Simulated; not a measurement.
# Barriers and T(E) in SiC/GaN/Cd, part 5 of 5

Aim: where the metal's Fermi level sits in the semiconductor's gap in SiC/GaN/Cd, and what the stack passes. The semiconductor is SiC zinc blende(111), undoped, with its far face capped by hydrogen, and the metal is Cd hcp(0001), with GaN zinc blende(111) between them (whole bilayers). After relaxation the nearest pair at the metal is Cd–Ga at 3.02 Å, at a slant. The common net has a side of 3.097 Å, which strains the semiconductor by +0.0 %, the layer between by -3.7 % and the metal by +2.2 %, against typed lattice constants near PBE's. The first steps treat the bulk crystals alone.

PBE DFT, plane waves, PAW files (the session's first sound run).

So far, transmission at the Fermi level (a spin, zone mean): step 5 (the contact's transmission, atomic planes in the barrier 4 …) 0.00192; step 6 (33 atoms, atomic planes in the barrier 6, gap between the …) 3.9e-4. Also channels of the lower lead: step 5 0.0278.

### Step 9. The first cell with another functional, cutoff 500 eV

This step: r2SCAN DFT, plane waves, PAW files; ballistic transmission by layer matching between semi-infinite leads.

System of this step: SiC/GaN/Cd. The cell holds 31 atoms: 7 C, 7 Si, 2 N, 2 Ga, 12 Cd and 1 H. Cell: a = 3.097 Å, b = 3.097 Å, c = 69.589 Å, α = 90.0°, β = 90.0°, γ = 120.0°. Regions: left electrode, 14 atoms (7 C and 7 Si); barrier, 4 atoms (2 N and 2 Ga); right electrode, 12 atoms (12 Cd). Vacuum lies along c.

r2SCAN opens the gap somewhat, so the first cell is run again with it to see how the barriers share the change.

Contents of input.yaml:

```yaml
crystal:
  lattice:
    - [3.097, 0.0, 0.0]
    - [-1.5485, 2.6820806755, 0.0]
    - [0.0, 0.0, 69.589278278]
  atoms:
    - { symbol: C, position: [0.66666667, 0.33333333, 0.1163972411] }
    - { symbol: Si, position: [0.0, 0.0, 0.125480671] }
    - { symbol: C, position: [0.0, 0.0, 0.1527343392] }
    - { symbol: Si, position: [0.33333333, 0.66666667, 0.1618177691] }
    - { symbol: C, position: [0.33333333, 0.66666667, 0.1890714373] }
    - { symbol: Si, position: [0.66666667, 0.33333333, 0.1981548672] }
    - { symbol: C, position: [0.66666667, 0.33333333, 0.2254085353] }
    - { symbol: Si, position: [0.0, 0.0, 0.2344919653] }
    - { symbol: C, position: [0.0, 0.0, 0.2617456334] }
    - { symbol: Si, position: [0.33333333, 0.66666667, 0.2708290634] }
    - { symbol: C, position: [0.33333333, 0.66666667, 0.2980827315] }
    - { symbol: Si, position: [0.66666667, 0.33333333, 0.3071661615] }
    - { symbol: C, position: [0.66666667, 0.33333333, 0.3346456216] }
    - { symbol: Si, position: [0.0, 0.0, 0.3431741668] }
    - { symbol: "N", position: [0.0, 0.0, 0.3688934464] }
    - { symbol: Ga, position: [0.33333333, 0.66666667, 0.3800452109] }
    - { symbol: "N", position: [0.33333333, 0.66666667, 0.4074542115] }
    - { symbol: Ga, position: [0.66666667, 0.33333333, 0.41901782] }
    - { symbol: Cd, position: [0.0, 0.0, 0.4540757612] }
    - { symbol: Cd, position: [0.66666667, 0.33333333, 0.4909265205] }
    - { symbol: Cd, position: [0.0, 0.0, 0.5281190283] }
    - { symbol: Cd, position: [0.66666667, 0.33333333, 0.5693735575] }
    - { symbol: Cd, position: [0.0, 0.0, 0.6106280868] }
    - { symbol: Cd, position: [0.66666667, 0.33333333, 0.6518826161] }
    - { symbol: Cd, position: [0.0, 0.0, 0.6931371453] }
    - { symbol: Cd, position: [0.66666667, 0.33333333, 0.7343916746] }
    - { symbol: Cd, position: [0.0, 0.0, 0.7756462039] }
    - { symbol: Cd, position: [0.66666667, 0.33333333, 0.8169007331] }
    - { symbol: Cd, position: [0.0, 0.0, 0.8581552624] }
    - { symbol: Cd, position: [0.66666667, 0.33333333, 0.8994097917] }
    - { symbol: H, position: [0.66666667, 0.33333333, 0.1005902083] }
kpoints:
  mp_grid: { grid: [12, 12, 1] }
scf:
  occupations: { method: fermi_dirac, width: 0.1 }
  max_iter: 150
hamiltonian:
  xc: r2scan
efield:
  axis: 3
  dipole_correction: true
output:
  transmission:
    kmesh: [18, 18]
    e_range: [-2.5, 2.5]
    de: 0.05
    leads: [[5, 7], [24, 26]]
  dos: { projected: true, e_range: [-6, 5], de: 0.05 }
  write_potential: true
  write_density: true
  volumetric_format: npy
```

On the command line:

```
$ dft run input.yaml --threads 4 --pin off --max-ram 16384MiB --backend cpu --events-out ev --progress --plain --runs-dir out
```

Numbers of over 12 decimals in the logs are rounded to 6 here.

The program printed:

```text
[...]
Crystal: 31 atoms, lattice volume = 578.037 Å³
Basis set: ecut = 500 eV, 14761 PW (Γ), exchange–correlation on 96×96×2048 points (64 copies of the dense FFT grid, shifted against one another)
Bands: 200, of which v1, the nominal top of the filled ones, is band 167 counted from 1 (166 counted from 0)
Symmetry: 6 space group operations
[...]
k-points: 19 of 144 (time reversal used)
[...]
SCF iter   1: F=—  HF=-113824.985621 eV  |F-HF|=—  |Δ(HF+E_count)|=         —  Δρ=6.61e-3  dr2=3.80e0  dr2_τ=1.60e0  ethr=1.77e-3  p=-0.040 e·Å  D=-1.24e-2 V/Å  ΔV_dip=0.86 eV  dr2_dipole=4.05e0  V_vac-E_F(+/−)=3.53/2.71 eV  ⟨swp⟩=6.4  Hψ=15133  notcnv=0  defer=199
[...]
SCF iter  32: F=-113825.261092 eV  HF=-113825.261092 eV  |F-HF|=3.99e-9  |Δ(HF+E_count)|=   4.85e-8  Δρ=1.11e-6  dr2=1.13e-8  dr2_τ=2.41e-10  ethr=3.00e-11  p=-0.058 e·Å  D=-1.81e-2 V/Å  ΔV_dip=1.26 eV  dr2_dipole=3.54e-9  V_vac-E_F(+/−)=3.79/2.57 eV  ⟨swp⟩=12.2  Hψ=15873  notcnv=0
[...]
SCF 1 converged in 32 iterations: F = -113825.261092 eV  dr2 = 1.13e-8
[...]
transmission: 203 of 1961 steps passed
transmission: 399 of 1961 steps passed
[...]
transmission: 1961 of 1961 steps passed
[...]
SCF converged after 32 iterations
Free energy (F): -113825.261092 eV
[...]
Internal energy: -113825.122460 eV  (E = F + TS)
E sigma→0 (E₀):  -113825.191776 eV
Entropy (-TS):   -0.138631 eV (-4.472 meV/atom)
Fermi energy:    9.686216 eV
Dipole field:    D = -0.018137 V/Å  (p = -0.057937 e·Å, saw-weighted, corrected)
Work function:   Φ+ = 3.7943 eV (in doubt: plateau slope 3.0e-1 eV/Å)   Φ− = 2.5723 eV
[...]
--- Band table (eV; the first three rows and the last of 19) ---
  k-point 0: bands = [... 163 lower, 7.6364, 7.6364, 7.9203, 7.9203, 7.9481, 8.9463, 9.9511, 10.7830, ... 29 higher]
  k-point 1: bands = [... 163 lower, 7.4084, 7.4639, 7.5569, 7.8371, 8.1350, 9.1236, 10.1341, 11.0077, ... 29 higher]
  k-point 2: bands = [... 163 lower, 7.1676, 7.2993, 7.5955, 7.9796, 8.6725, 9.6293, 10.6267, 11.5360, ... 29 higher]
  k-point 18: bands = [... 163 lower, 9.9758, 10.0888, 10.1466, 10.2701, 10.2984, 10.4875, 10.5278, 10.7104, ... 29 higher]
--- Transmission ---
  basis      : 85 plane waves across, 53 finite elements along
  points     : 37, standing for a mesh of 18 x 18
[...]
channels       : 2.777778e-2 a spin
[...]
slowest decay  : 0.0653 /Å at (0.4444, 0.0556)
[...]
channels       : 6.820988e-1 a spin
[...]
slowest decay  : 0.0365 /Å at (0.3889, 0.0556)
  junction   : crystal 0 to crystal 1, 16.95 to 46.80 Å
    transmission   : 1.592398e-3 a spin
[...]
```

Wall time 8.3 min (4 threads of Arm Neoverse V2, shared host); peak memory 5.7 GiB.

Numbers from this step:

```
free energy                                         : -113825.2611 eV
Fermi energy                                        : 9.686 eV
transmission at the Fermi level (a spin, zone mean) : 0.001592
channels of the upper lead                          : 0.6821
potential step in the lower lead                    : 122.8 meV
potential step in the upper lead                    : 12.8 meV
```

One spin. The transmission, zone mean by energy, zero at the Fermi level:

energy (eV), transmission, zone mean and a bar:
```
   -2.400      0.013 ##
   -2.200      0.006 #
   -2.000      0.001 
   -1.800      0.000 
   -1.600      0.000 
   -1.400      0.000 
   -1.200      0.000 
   -1.000      0.000 
   -0.800      0.000 
   -0.600      0.000 
   -0.400      0.000 
   -0.200      0.000 
    0.000      0.002 
    0.200      0.012 ##
    0.400      0.011 ##
    0.600      0.041 #######
    0.800      0.032 #####
    1.000      0.043 #######
    1.200      0.037 ######
    1.400      0.091 ###############
    1.450      0.102 #################
    1.600      0.085 ##############
    1.800      0.109 ##################
    2.000      0.138 #######################
    2.200      0.148 ########################
    2.400      0.181 ##############################
```

One spin. Table of open channels, zone mean by energy, zero at the Fermi level:

```tsv
energy (eV)	lower lead	upper lead
-2.400	0.435	0.688
-2.200	0.287	0.790
-2.000	0.120	0.762
-1.800	0	0.799
-1.600	0	0.781
-1.400	0	0.744
-1.200	0	0.836
-1.000	0	0.744
-0.800	0	0.744
-0.600	0	0.762
-0.400	0	0.614
-0.200	0	0.608
0.000	0.0278	0.682
0.200	0.0648	0.756
0.400	0.120	0.873
0.600	0.176	0.892
0.800	0.213	0.929
1.000	0.306	1.10
1.200	0.306	1.11
1.400	0.361	1.13
1.600	0.472	1.21
1.800	0.528	1.28
2.000	0.602	1.27
2.200	0.639	1.25
2.400	0.769	1.29
```

Transmission over k1 and k2. At 0.0000 eV from the Fermi level.

Values, 12 rows by 16 columns, each cell a mean:
```
0.000 0.000 0.000 0.000 0.000 0.000 0.000 0.000 0.000 0.000 0.000 0.000 0.000 0.000 0.000 0.000
0.000 0.000 0.000 0.000 0.000 0.000 0.000 0.000 0.000 0.000 0.000 0.000 0.000 0.000 0.000 0.000
0.000 0.000 0.000 0.000 0.000 0.000 0.000 0.000 0.000 0.000 0.000 0.000 0.000 0.000 0.000 0.000
0.000 0.000 0.000 0.000 0.000 0.000 0.000 0.000 0.000 0.000 0.000 0.000 0.000 0.000 0.000 0.000
0.000 0.000 0.000 0.000 0.000 0.000 0.000 0.000 0.000 0.000 0.000 0.000 0.000 0.000 0.000 0.000
0.102 0.000 0.000 0.000 0.000 0.000 0.000 0.000 0.000 0.000 0.000 0.000 0.000 0.000 0.000 0.000
0.000 0.000 0.000 0.000 0.000 0.000 0.000 0.000 0.000 0.000 0.000 0.000 0.000 0.000 0.000 0.000
0.000 0.000 0.000 0.000 0.000 0.000 0.000 0.000 0.000 0.000 0.000 0.000 0.000 0.000 0.000 0.000
0.000 0.000 0.000 0.000 0.000 0.000 0.000 0.000 0.000 0.000 0.000 0.000 0.000 0.000 0.000 0.000
0.000 0.000 0.000 0.000 0.000 0.000 0.000 0.000 0.000 0.000 0.000 0.000 0.000 0.000 0.000 0.000
0.000 0.000 0.000 0.000 0.000 0.000 0.000 0.000 0.000 0.000 0.000 0.000 0.000 0.000 0.000 0.000
0.102 0.000 0.000 0.000 0.000 0.000 0.000 0.000 0.102 0.000 0.000 0.000 0.000 0.000 0.000 0.000
```
Columns: k1 (b1) from -0.5 to 0.444; rows upwards: k2 (b2) from -0.5 to 0.444.

Projected DOS an atom over height of the atomic layer and energy from the Fermi level. Layers: H C Si C Si C Si C Si C Si C Si C Si N Ga N Ga Cd Cd Cd Cd Cd Cd Cd Cd Cd Cd Cd Cd; projections on atoms miss part of the total, and the computed bands can run out at the top of the range; a column is the mean of 2 neighbouring layers, the last of those left over.

Ten even steps from '0' (0.000 states/eV) to '9' (0.618 states/eV), each cell a mean:
```
2544444452000000
2544455442000000
3454444442000000
2345445452000000
2222233442100101
0122222322111111
0111122212111112
0011111113222222
0000011114222222
0000000003222222
0000000002111111
0000000002111221
0000000002222222
0000000002233333
3333210033333333
4555532163334344
5877765373333333
5887886573433334
4978889773233334
5988878993234344
4787888884333323
5566677873233233
```
Columns: height of the atomic layer (Å) from 7.55 to 62.6 (not evenly spaced); rows upwards: energy from the Fermi level (eV) from -6 to 5.

The semiconductor's channels close between -1.90 and -0.15 eV. In the worse lead the potential repeats within 123 meV, which the program flags as too much for a lead, so a field runs through the lead, as a polar stacking gives, or the lead is short. At one or more of this run's solves the program warned of density in the dipole ramp over its bound, where dipole, forces and levels can be off.

### Step 10. The same cell, other settings: scf.n_extra_bands = 8 and basis.xc_grid = 1

This step: PBE DFT, plane waves, PAW files; ballistic transmission by layer matching between semi-infinite leads; changed: scf.n_extra_bands = 8, basis.xc_grid = 1.

This run repeats an earlier one, its twin (the mis run, 4 atomic planes between the electrodes), with two settings changed (scf.n_extra_bands, basis.xc_grid; files written aside). It is meant to test whether the numerical route changes the result or only the time. Where the input is shown as a difference, that is against the step before, not the twin.

input.yaml: that of step 9 with these lines changed.

```diff
@@ -42,4 +42,5 @@
   max_iter: 150
+  n_extra_bands: 8
 hamiltonian:
-  xc: r2scan
+  xc: pbe
 efield:
@@ -57 +58,3 @@
   volumetric_format: npy
+basis:
+  xc_grid: 1
```

The program printed:

```text
[...]
Crystal: 31 atoms, lattice volume = 578.037 Å³
Basis set: ecut = 420 eV, 11261 PW (Γ)
Bands: 175, of which v1, the nominal top of the filled ones, is band 167 counted from 1 (166 counted from 0)
Symmetry: 6 space group operations
[...]
k-points: 19 of 144 (time reversal used)
[...]
SCF iter   1: F=—  HF=-113614.854928 eV  |F-HF|=—  |Δ(HF+E_count)|=         —  Δρ=2.86e-3  dr2=4.99e0  ethr=1.77e-3  p=-0.040 e·Å  D=-1.24e-2 V/Å  ΔV_dip=0.86 eV  dr2_dipole=5.44e0  V_vac-E_F(+/−)=3.52/2.69 eV  ⟨swp⟩=5.6  Hψ=13600  notcnv=0
[...]
SCF iter  21: F=-113614.752526 eV  HF=-113614.752526 eV  |F-HF|=6.53e-9  |Δ(HF+E_count)|=   8.18e-9  Δρ=8.55e-7  dr2=1.05e-8  ethr=3.00e-11  p=-0.050 e·Å  D=-1.55e-2 V/Å  ΔV_dip=1.08 eV  dr2_dipole=8.50e-10  V_vac-E_F(+/−)=3.79/2.74 eV  ⟨swp⟩=5.2  Hψ=9398  notcnv=0
[...]
SCF 1 converged in 21 iterations: F = -113614.752526 eV  dr2 = 1.05e-8
[...]
transmission: 206 of 1998 steps passed
transmission: 406 of 1998 steps passed
[...]
transmission: 1998 of 1998 steps passed
[...]
SCF converged after 21 iterations
Free energy (F): -113614.752526 eV
[...]
Internal energy: -113614.598254 eV  (E = F + TS)
E sigma→0 (E₀):  -113614.675390 eV
Entropy (-TS):   -0.154272 eV (-4.977 meV/atom)
Fermi energy:    9.613405 eV
Dipole field:    D = -0.015544 V/Å  (p = -0.049654 e·Å, saw-weighted, corrected)
Work function:   Φ+ = 3.7867 eV (in doubt: plateau slope 2.3e-1 eV/Å)   Φ− = 2.7362 eV
[...]
--- Band table (eV; the first three rows and the last of 19) ---
  k-point 0: bands = [... 163 lower, 7.9169, 7.9169, 7.9727, 8.1851, 8.1851, 8.9100, 9.8478, 10.6238, ... 4 higher]
  k-point 1: bands = [... 163 lower, 7.5893, 7.7430, 7.8402, 8.1069, 8.1487, 9.0801, 10.0278, 10.8479, ... 4 higher]
  k-point 2: bands = [... 163 lower, 7.4631, 7.5918, 7.8780, 7.9908, 8.6555, 9.5600, 10.4996, 11.3608, ... 4 higher]
  k-point 18: bands = [... 163 lower, 9.8897, 10.0209, 10.0417, 10.1932, 10.2136, 10.3505, 10.4414, 10.6602, ... 4 higher]
--- Transmission ---
  basis      : 73 plane waves across, 54 finite elements along
  points     : 37, standing for a mesh of 18 x 18
[...]
channels       : 2.777778e-2 a spin
[...]
slowest decay  : 0.0629 /Å at (0.4444, 0.0556)
[...]
channels       : 7.191358e-1 a spin
[...]
slowest decay  : 0.0316 /Å at (0.2778, 0.1667)
  junction   : crystal 0 to crystal 1, 16.95 to 46.80 Å
    transmission   : 1.915541e-3 a spin
[...]
```

Run time: 3.9 min. Hardware: 4 threads; peak memory 3.7 GiB.

This step gave:

```
free energy                                         : -113614.7525 eV
Fermi energy                                        : 9.613 eV
transmission at the Fermi level (a spin, zone mean) : 0.001916
channels of the upper lead                          : 0.7191
potential step in the lower lead                    : 121.7 meV
potential step in the upper lead                    : 7.9 meV
```

One spin. Table of transmission, zone mean by energy, zero at the Fermi level:

```tsv
energy (eV)	transmission, zone mean
-2.450	0.0340
-2.400	0.0270
-2.200	0.0244
-2.000	0.00601
-1.800	0.00479
-1.600	5.9e-4
-1.400	0
-1.200	0
-1.000	0
-0.800	0
-0.600	0
-0.400	0
-0.200	0
0.000	0.00192
0.200	0.0143
0.400	0.0118
0.600	0.0424
0.800	0.0332
1.000	0.0432
1.200	0.0694
1.400	0.106
1.600	0.0954
1.800	0.140
2.000	0.150
2.200	0.195
2.400	0.220
```

One spin. Table of open channels, zone mean by energy, zero at the Fermi level:

```tsv
energy (eV)	lower lead	upper lead
-2.400	0.769	0.744
-2.200	0.620	0.744
-2.000	0.435	0.790
-1.800	0.287	0.781
-1.600	0.0648	0.799
-1.400	0	0.762
-1.200	0	0.818
-1.000	0	0.762
-0.800	0	0.781
-0.600	0	0.762
-0.400	0	0.688
-0.200	0	0.664
0.000	0.0278	0.719
0.200	0.0648	0.904
0.400	0.120	0.892
0.600	0.176	0.855
0.800	0.213	1.11
1.000	0.306	1.06
1.200	0.343	1.13
1.400	0.361	1.17
1.600	0.509	1.13
1.800	0.565	1.30
2.000	0.602	1.23
2.200	0.639	1.29
2.400	0.843	1.35
```

Transmission over k1 and k2. At 0.0000 eV from the Fermi level.

Ten even steps from '_' (0.000) to '@' (0.207):
```
____________________________________
____________________________________
____________________________________
____________________________________
____________________________________
____________________________________
____________________________________
____________________________________
@@__________________________________
____________________________________
____________________________________
____________________________________
____________________________________
____________________________________
____________________________________
____________________________________
____________________________________
@@________________@@________________
```
Columns: k1 (b1) from -0.5 to 0.444; rows upwards: k2 (b2) from -0.5 to 0.444.

Projected DOS an atom over height of the atomic layer and energy from the Fermi level. Layers: H C Si C Si C Si C Si C Si C Si C Si N Ga N Ga Cd Cd Cd Cd Cd Cd Cd Cd Cd Cd Cd Cd; projections on atoms miss part of the total, and the computed bands can run out at the top of the range; a column is the mean of 2 neighbouring layers, the last of those left over.

Values in states/eV, 22 rows by 16 columns, each cell a mean:
```
0.015 0.053 0.083 0.086 0.103 0.137 0.148 0.168 0.118 0.145 0.077 0.065 0.056 0.067 0.057 0.066
0.012 0.044 0.077 0.083 0.084 0.104 0.114 0.127 0.097 0.176 0.096 0.111 0.090 0.093 0.101 0.114
0.009 0.036 0.065 0.067 0.056 0.058 0.065 0.076 0.080 0.229 0.138 0.137 0.134 0.140 0.125 0.160
0.005 0.022 0.044 0.054 0.057 0.073 0.086 0.079 0.082 0.266 0.179 0.183 0.162 0.172 0.158 0.186
0.002 0.007 0.017 0.027 0.038 0.055 0.061 0.055 0.074 0.230 0.199 0.172 0.184 0.180 0.169 0.171
0.000 0.001 0.004 0.008 0.013 0.021 0.024 0.023 0.058 0.193 0.163 0.136 0.131 0.127 0.120 0.115
0.000 0.000 0.000 0.000 0.001 0.003 0.005 0.012 0.062 0.206 0.131 0.105 0.103 0.103 0.112 0.098
0.000 0.000 0.000 0.000 0.000 0.001 0.002 0.007 0.045 0.149 0.112 0.136 0.138 0.145 0.157 0.142
0.004 0.002 0.001 0.001 0.000 0.000 0.001 0.006 0.046 0.149 0.145 0.156 0.167 0.162 0.163 0.191
0.091 0.055 0.031 0.016 0.008 0.003 0.003 0.008 0.053 0.168 0.159 0.202 0.205 0.193 0.209 0.225
0.231 0.201 0.214 0.202 0.133 0.059 0.021 0.015 0.101 0.165 0.175 0.225 0.234 0.236 0.230 0.251
0.248 0.295 0.352 0.368 0.313 0.193 0.081 0.052 0.332 0.230 0.250 0.261 0.235 0.255 0.245 0.262
0.278 0.402 0.421 0.407 0.375 0.312 0.199 0.122 0.432 0.241 0.215 0.243 0.269 0.227 0.251 0.268
0.333 0.534 0.534 0.469 0.480 0.460 0.364 0.238 0.511 0.235 0.211 0.251 0.250 0.267 0.270 0.263
0.324 0.569 0.545 0.487 0.528 0.522 0.426 0.318 0.514 0.254 0.247 0.260 0.251 0.283 0.272 0.295
0.312 0.636 0.488 0.553 0.567 0.560 0.535 0.478 0.494 0.241 0.285 0.201 0.215 0.195 0.215 0.241
0.341 0.627 0.475 0.536 0.470 0.537 0.595 0.540 0.458 0.199 0.161 0.229 0.229 0.232 0.212 0.279
0.306 0.566 0.512 0.557 0.556 0.504 0.551 0.612 0.572 0.225 0.165 0.254 0.214 0.205 0.256 0.268
0.303 0.474 0.531 0.500 0.549 0.523 0.591 0.553 0.605 0.252 0.207 0.241 0.284 0.273 0.250 0.253
0.391 0.452 0.487 0.426 0.442 0.527 0.444 0.588 0.556 0.285 0.230 0.212 0.183 0.210 0.161 0.224
0.300 0.305 0.404 0.366 0.367 0.450 0.484 0.523 0.434 0.245 0.209 0.201 0.186 0.193 0.190 0.209
0.428 0.325 0.331 0.381 0.431 0.388 0.444 0.514 0.278 0.138 0.142 0.183 0.225 0.196 0.215 0.186
```
Columns: height of the atomic layer (Å) from 7.55 to 62.6 (not evenly spaced); rows upwards: energy from the Fermi level (eV) from -6 to 1.95.

The mean transmission between -2.50 and +2.50 eV is 0.0480 against 0.0480 in the twin: no change within 1 %. At one or more of this run's solves the program warned of density in the dipole ramp over its bound, where dipole, forces and levels can be off.

### Step 11. Outcome

| Quantity | Value |
| --- | --- |
| valence edge of the semiconductor lead against the Fermi level, 4 planes | -1.55 eV |
| conduction edge of the semiconductor lead against the Fermi level, 4 planes | -0.15 eV |
| valence edge of the semiconductor lead against the Fermi level, 6 planes | -1.55 eV |
| conduction edge of the semiconductor lead against the Fermi level, 6 planes | -0.15 eV |
| valence edge of the semiconductor lead against the Fermi level, 8 planes | -1.55 eV |
| conduction edge of the semiconductor lead against the Fermi level, 8 planes | -0.15 eV |
| valence edge of the semiconductor lead against the Fermi level, r2SCAN | -1.90 eV |
| conduction edge of the semiconductor lead against the Fermi level, r2SCAN | -0.15 eV |

What this shows: The metal's Fermi level lies inside the conduction band of the semiconductor (edges at -1.55 and -0.15 eV), so no Schottky barrier is left for electrons in the semiconductor, and the layer between limits the current. The edges are read from the typed mesh and energy grid, to 0.05 eV at best; the semiconductor's potential still steps by 122 meV a period, so they depend on where the lead is cut. Adding 4 atomic planes to the layer under the metal moves the conduction edge by +0.00 eV, about one grid step or less. r2SCAN moves the edges to -1.90 and -0.15 eV, 1.75 eV apart on the grid against 1.40 eV. The semiconductor is undoped and only a few nanometres thick, with its far face capped by hydrogen. A semilocal functional narrows gaps, and the two barriers add up to the gap, so their sum is too small. No spin-orbit coupling, phonons, disorder or image charges enter; the interfaces are ordered, one cell wide and lattice-matched by strain. Semilocal gaps are too small, which can bring a band edge of the barrier nearer to the Fermi level than it is.

[Logs are printed without paths, hosts, clocks, repeated set-up lines and the standing remarks that a program may print on its own settings, such as how far it seeks lower states.]

[Hosts, paths, dates, database ids (printed as entryN), source tags and the programs' standing remarks are cut or masked in the printed files.]
